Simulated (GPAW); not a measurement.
# 1T-ZrS2 monolayer: simulated STM images

Wanted: filled- and empty-state images of 1T-ZrS2 monolayer, with its work function.

Method: GPAW, PAW setups; layer in a repeated cell with vacuum, relaxation of atoms and in-plane cell, in the first sound run; inputs show where later runs differ, in GPAW 26.7.0.

### Step 1. The starting structure

The cell holds 3 atoms: 2 S and 1 Zr. Its edges and angles: a = 3.680 Å, b = 3.680 Å, c = 21.151 Å, α = 90.0°, β = 90.0°, γ = 120.0°. Vacuum lies along c.

### Step 2. Relaxing the atoms

The atoms are relaxed first, since the surface dipole, and with it the work function, follows the positions of the outer layers.

run.py

```python
import json
import numpy as np
from ase import Atoms
from ase.filters import FrechetCellFilter
from ase.optimize import BFGS
from gpaw import GPAW, PW

slab = Atoms(
    ['S', 'Zr', 'S'],
    positions=[
        [1.84000, 1.06232, 9.00000],
        [0.00000, 0.00000, 10.57540],
        [-0.00000, 2.12465, 12.15080]],
    cell=[[3.68, 0.0, 0.0], [-1.84, 3.18697, 0.0], [0.0, 0.0, 21.1508]],
    pbc=[True, True, True])

slab.calc = GPAW(mode=PW(600), xc='PBE', kpts={'size': (9, 9, 1), 'gamma': True},
                 occupations={'name': 'fermi-dirac', 'width': 0.05}, nbands='160%',
                 convergence={'density': 1e-05}, maxiter=200,
                 symmetry={'tolerance': 1e-3}, txt='slab.txt')
result = {}
# The in-plane cell is free; stress needs a cell that repeats along all three vectors
path = []
opt = BFGS(FrechetCellFilter(slab, mask=[1, 1, 0, 0, 0, 1]), maxstep=0.2)
opt.attach(lambda: path.append((slab.get_potential_energy(), slab.positions.tolist(), slab.get_forces().tolist())))
result['relaxed'] = bool(opt.run(fmax=0.02, steps=45))
result['path'] = path
result['cell'] = slab.cell.tolist()
print('in-plane lattice', slab.cell.cellpar().round(4)[[0, 1, 5]])
energy = slab.get_potential_energy()
fermi = slab.calc.get_fermi_level()
v = slab.calc.get_electrostatic_potential().mean((0, 1)) - fermi
n = slab.calc.get_pseudo_density().mean((0, 1))
L = slab.cell[2, 2]
z = np.arange(len(v)) * L / len(v)
low, high = slab.positions[:, 2].min(), slab.positions[:, 2].max()
below, above = np.interp([low - 6.8, high + 6.8], z, v)
slopes = [np.interp(x, z, np.gradient(v, z)) for x in (low - 6.8, high + 6.8)]
eps = np.array([[slab.calc.get_eigenvalues(k, s) for k in range(len(slab.calc.get_ibz_k_points()))]
                for s in range(slab.calc.get_number_of_spins())]) - fermi
top, bottom = eps[eps < 0].max(), eps[eps > 0].min()
dipole = slab.get_dipole_moment()[2]
print(f'energy {energy:.4f} eV, Fermi level {fermi:.4f} eV, dipole {dipole:.5f} e A')
print(f'potential 6.8 A off the faces, from the Fermi level: lower {below:.4f} eV, upper {above:.4f} eV')
print(f'slope of the potential there: lower {slopes[0]:.5f}, upper {slopes[1]:.5f} eV/A')
print(f'nearest levels on the mesh: {top:.4f} and {bottom:.4f} eV')
print('magnetic moment', round(slab.get_magnetic_moment(), 3))
result.update(energy=energy, fermi=fermi, dipole=dipole, below=below, above=above, slopes=slopes, edges=[top, bottom],
              z=z.tolist(), v=v.tolist(), n=n.tolist(), positions=slab.positions.tolist(),
              forces=slab.get_forces(apply_constraint=False).tolist(), moments=slab.get_magnetic_moments().tolist())
json.dump(result, open('result.json', 'w'))
```

On the command line:

```console
> OMP_NUM_THREADS=1 OPENBLAS_NUM_THREADS=1 python run.py
```

The program printed:

```text
Step          Energy          fmax
BFGS:    0      -20.145327        1.307941
BFGS:    1      -20.200708        1.085546
BFGS:    2      -20.298214        0.357747
BFGS:    3      -20.302073        0.229755
BFGS:    4      -20.305631        0.158175
BFGS:    5      -20.313158        0.147973
BFGS:    6      -20.315553        0.069416
BFGS:    7      -20.316036        0.012115
in-plane lattice [  3.6814   3.6814 120.    ]
energy -20.3160 eV, Fermi level -2.7553 eV, dipole 0.00001 e A
potential 6.8 A off the faces, from the Fermi level: lower 5.8866 eV, upper 5.8866 eV
slope of the potential there: lower -0.00000, upper 0.00000 eV/A
nearest levels on the mesh: -0.5797 and 0.6368 eV
magnetic moment 0.0
```

Elapsed: 3.7 min, on 1 thread of Arm Neoverse V2, shared host; peak memory 0.34 GiB.

Numbers from this step:

* dipole along the normal: 6.81e-6 e·Å
* levels nearest the Fermi level on the mesh: -0.5797, 0.6368 eV from the Fermi level

The electrostatic potential energy of an electron (without an applied field's), less the Fermi level, planar mean by z:

```
z (Å)  electrostatic potential energy of an electron (without an applied field's), less the Fermi level, planar mean (eV)
  0.0                                                                                                                5.89
  0.5                                                                                                                5.89
  1.0                                                                                                                5.89
  1.5                                                                                                                5.89
  2.0                                                                                                                5.89
  2.5                                                                                                                5.89
  3.0                                                                                                                5.89
  3.5                                                                                                                5.89
  4.0                                                                                                                5.89
  4.5                                                                                                                5.89
  5.0                                                                                                                5.89
  5.5                                                                                                                5.89
  6.0                                                                                                                5.88
  6.5                                                                                                                5.88
  7.0                                                                                                                5.84
  7.5                                                                                                                5.66
  8.0                                                                                                                4.77
  8.5                                                                                                               0.585
  9.0                                                                                                               -11.5
  9.5                                                                                                               -8.05
 10.0                                                                                                               -7.98
 10.5                                                                                                               -16.7
 11.0                                                                                                               -10.7
 11.5                                                                                                               -6.30
 12.0                                                                                                               -13.2
 12.5                                                                                                               -2.25
 13.0                                                                                                                4.07
 13.5                                                                                                                5.52
 14.0                                                                                                                5.81
 14.5                                                                                                                5.87
 15.0                                                                                                                5.88
 15.5                                                                                                                5.89
 16.0                                                                                                                5.89
 16.5                                                                                                                5.89
 17.0                                                                                                                5.89
 17.5                                                                                                                5.89
 18.0                                                                                                                5.89
 18.5                                                                                                                5.89
 19.0                                                                                                                5.89
 19.5                                                                                                                5.89
 20.0                                                                                                                5.89
 20.5                                                                                                                5.89
 21.0                                                                                                                5.89
```

Table of pseudo valence density, planar mean by z:

```
z (Å)  pseudo valence density, planar mean (e/Å³)
    5                                      5.1e-6
    6                                      1.1e-4
    7                                     0.00263
    8                                      0.0637
    9                                       0.320
   10                                       0.458
   11                                       0.568
   12                                       0.325
   13                                      0.0982
   14                                     0.00429
   15                                      1.8e-4
   16                                      8.0e-6
```

The relaxation lowered the energy of the cell by 0.171 eV (energies extrapolated to zero smearing; the optimiser's log prints free energies). The largest force left on a free atom is 0.0096 eV/Å.

### Step 3. The slab's potential

The work function is the vacuum plateau of the electrostatic potential less the Fermi level; a dipole layer lets the two faces have plateaus of their own.

This step: GPAW, PAW setups; slab in vacuum (GPAW 26.7.0).

The cell differs from the one that the last finished run ended in (c 21.151 → 20.896 Å).

run.py

```python
import json
import numpy as np
from ase import Atoms
from ase.dft.stm import STM
from gpaw import GPAW, PW

slab = Atoms(
    ['S', 'Zr', 'S'],
    positions=[
        [1.84068, 1.06271, 9.00000],
        [0.00000, -0.00000, 10.44814],
        [-0.00000, 2.12544, 11.89627]],
    cell=[[3.68136, -0.0, 0.0], [-1.84068, 3.18815, 0.0], [0.0, 0.0, 20.8963]],
    pbc=[True, True, False])

slab.calc = GPAW(mode=PW(400), xc='PBE', kpts={'size': (9, 9, 1), 'gamma': True},
                 occupations={'name': 'fermi-dirac', 'width': 0.05}, nbands='160%',
                 convergence={'density': 1e-05}, maxiter=200,
                 poissonsolver={'dipolelayer': 'xy'},
                 symmetry={'tolerance': 1e-3}, txt='slab.txt')
result = {}
energy = slab.get_potential_energy()
fermi = slab.calc.get_fermi_level()
v = slab.calc.get_electrostatic_potential().mean((0, 1)) - fermi
n = slab.calc.get_pseudo_density().mean((0, 1))
L = slab.cell[2, 2]
z = np.arange(len(v)) * L / len(v)
low, high = slab.positions[:, 2].min(), slab.positions[:, 2].max()
below, above = np.interp([low - 6.8, high + 6.8], z, v)
slopes = [np.interp(x, z, np.gradient(v, z)) for x in (low - 6.8, high + 6.8)]
eps = np.array([[slab.calc.get_eigenvalues(k, s) for k in range(len(slab.calc.get_ibz_k_points()))]
                for s in range(slab.calc.get_number_of_spins())]) - fermi
top, bottom = eps[eps < 0].max(), eps[eps > 0].min()
dipole = slab.get_dipole_moment()[2]
print(f'energy {energy:.4f} eV, Fermi level {fermi:.4f} eV, dipole {dipole:.5f} e A')
print(f'potential 6.8 A off the faces, from the Fermi level: lower {below:.4f} eV, upper {above:.4f} eV')
print(f'slope of the potential there: lower {slopes[0]:.5f}, upper {slopes[1]:.5f} eV/A')
print(f'nearest levels on the mesh: {top:.4f} and {bottom:.4f} eV')
print('magnetic moment', round(slab.get_magnetic_moment(), 3))
result.update(energy=energy, fermi=fermi, dipole=dipole, below=below, above=above, slopes=slopes, edges=[top, bottom],
              z=z.tolist(), v=v.tolist(), n=n.tolist(), positions=slab.positions.tolist(),
              forces=slab.get_forces(apply_constraint=False).tolist(), moments=slab.get_magnetic_moments().tolist())

# Images need the states of the whole zone, up to time reversal
slab.calc = slab.calc.fixed_density(symmetry={'point_group': False}, txt='states.txt', nbands='250%',
                                    convergence={'bands': 'CBM+1.3'})
stm = STM(slab)
result['stm'] = []
for bias in [-1.0, 1.0]:
    height = high + 3.0
    current = stm.get_averaged_current(bias, height)
    x, y, h = stm.scan(bias, current)
    i, f = divmod(height / L * stm.ldos.shape[2], 1)
    I = abs((1 - f) * stm.ldos[:, :, int(i)] + f * stm.ldos[:, :, int(i) + 1])
    print(f'bias {bias} V: mean current at 3.0 A {current:.4e}, corrugation {np.ptp(h):.4f} A')
    result['stm'].append(dict(bias=bias, current=current, h=(h - high).tolist(), I=I.tolist()))
json.dump(result, open('result.json', 'w'))
```

The program printed:

```text
energy -20.2277 eV, Fermi level -2.7185 eV, dipole -0.00026 e A
potential 6.8 A off the faces, from the Fermi level: lower 5.8861 eV, upper 5.8902 eV
slope of the potential there: lower -0.00001, upper 0.00001 eV/A
nearest levels on the mesh: -0.5794 and 0.6365 eV
magnetic moment 0.0
bias -1.0 V: mean current at 3.0 A 1.1120e-05, corrugation 0.4589 A
bias 1.0 V: mean current at 3.0 A 5.5714e-06, corrugation 0.7261 A
```

Elapsed: 77 s, on 1 thread; peak memory 0.35 GiB.

Numbers from this step:

| Quantity | Value |
| --- | --- |
| dipole along the normal | -2.59e-4 e·Å |
| levels nearest the Fermi level on the mesh | -0.5794, 0.6365 eV from the Fermi level |
| upper work function | 5.890 eV |
| lower work function | 5.886 eV |
| corrugation -1 | 0.4589 Å |
| corrugation 1 | 0.7261 Å |
| upper ionisation energy | 6.470 eV |

Table of electrostatic potential energy of an electron (without an applied field's), less the Fermi level, planar mean by z:

z (Å), electrostatic potential energy of an electron (without an applied field's), less the Fermi level, planar mean (eV) and a bar from the least value:
```
      0.0        5.9 ##############################
      0.5        5.9 ##############################
      1.0        5.9 ##############################
      1.5        5.9 ##############################
      2.0        5.9 ##############################
      2.5        5.9 ##############################
      3.0        5.9 ##############################
      3.5        5.9 ##############################
      4.0        5.9 ##############################
      4.5        5.9 ##############################
      5.0        5.9 ##############################
      5.5        5.9 ##############################
      6.0        5.9 ##############################
      6.5        5.9 ##############################
      7.0        5.8 ##############################
      7.5        5.5 ##############################
      8.0        4.2 ############################
      8.5       -1.8 ####################
      9.0      -13.0 #####
      9.5       -6.4 ##############
     10.0      -10.3 #########
     10.5      -16.7 
     11.0       -8.4 ###########
     11.5       -7.7 ############
     12.0      -11.9 ######
     12.5        0.2 ######################
     13.0        4.7 ############################
     13.5        5.6 ##############################
     14.0        5.8 ##############################
     14.5        5.9 ##############################
     15.0        5.9 ##############################
     15.5        5.9 ##############################
     16.0        5.9 ##############################
     16.5        5.9 ##############################
     17.0        5.9 ##############################
     17.5        5.9 ##############################
     18.0        5.9 ##############################
     18.5        5.9 ##############################
     19.0        5.9 ##############################
     19.5        5.9 ##############################
     20.0        5.9 ##############################
     20.5        5.9 ##############################
```

The pseudo valence density, planar mean by z:

z (Å), pseudo valence density, planar mean (e/Å³) and a bar from the least value:
```
     0.00      0.000 
     0.64      0.000 
     1.07      0.000 
     1.71      0.000 
     2.13      0.000 
     2.77      0.000 
     3.41      0.000 
     3.84      0.000 
     4.48      0.000 
     5.12      0.000 
     5.54      0.000 
     6.18      0.000 
     6.61      0.001 
     7.25      0.009 
     7.89      0.065 ##
     8.32      0.202 ########
     8.96      0.314 ############
     9.60      0.399 ###############
    10.02      0.555 #####################
    10.66      0.794 ##############################
    11.09      0.425 ################
    11.73      0.365 ##############
    12.37      0.290 ###########
    12.79      0.120 #####
    13.43      0.017 #
    14.07      0.002 
    14.50      0.001 
    15.14      0.000 
    15.57      0.000 
    16.21      0.000 
    16.84      0.000 
    17.27      0.000 
    17.91      0.000 
    18.55      0.000 
    18.98      0.000 
    19.62      0.000 
    20.04      0.000 
    20.68      0.000
```

Tip height over the top atom over a1 and a2. Sample bias -1 V, constant current at the mean current 3.0 Å over the top atom.

Ten even steps from '_' (2.75 Å) to '@' (3.21 Å):
```
__..::--==++**########**++==--::..__
..::--++**####%%%%%%####**++--::..__
::--++**##%%%%@@@@%%%%##**++--::....
--==**##%%@@@@@@@@@@%%##**==--::..::
==++##%%@@@@@@@@@@@@%%##++==--::::--
++**##%%@@@@@@@@@@%%##**++--::::::--
++##%%@@@@@@@@@@@@%%##++==--::::--==
**##%%@@@@@@@@@@%%##**==--::..::--==
**##%%%%@@@@%%%%##**++--::....::--++
**####%%%%%%####**++--::..__..::--++
++**########**++==--::..____..::--==
++++******++++==--::..______..::--==
====++++====----::..________..::----
------------::::..............::::--
::::::::::::::::::::::::::::::::::::
..........::::--------------::::....
______..::----====++++====----::..__
____..::--==++++******++++==--::..__
```
Columns: a1 from 0 to 0.944; rows upwards: a2 from 0 to 0.944.

[end of part 1 of 2]

[Logs are printed without paths, hosts, clocks, repeated set-up lines and the standing remarks that a program may print on its own settings, such as how far it seeks lower states.]

[Hosts, paths, dates, database ids (printed as entryN), source tags and the programs' standing remarks are cut or masked in the printed files.]
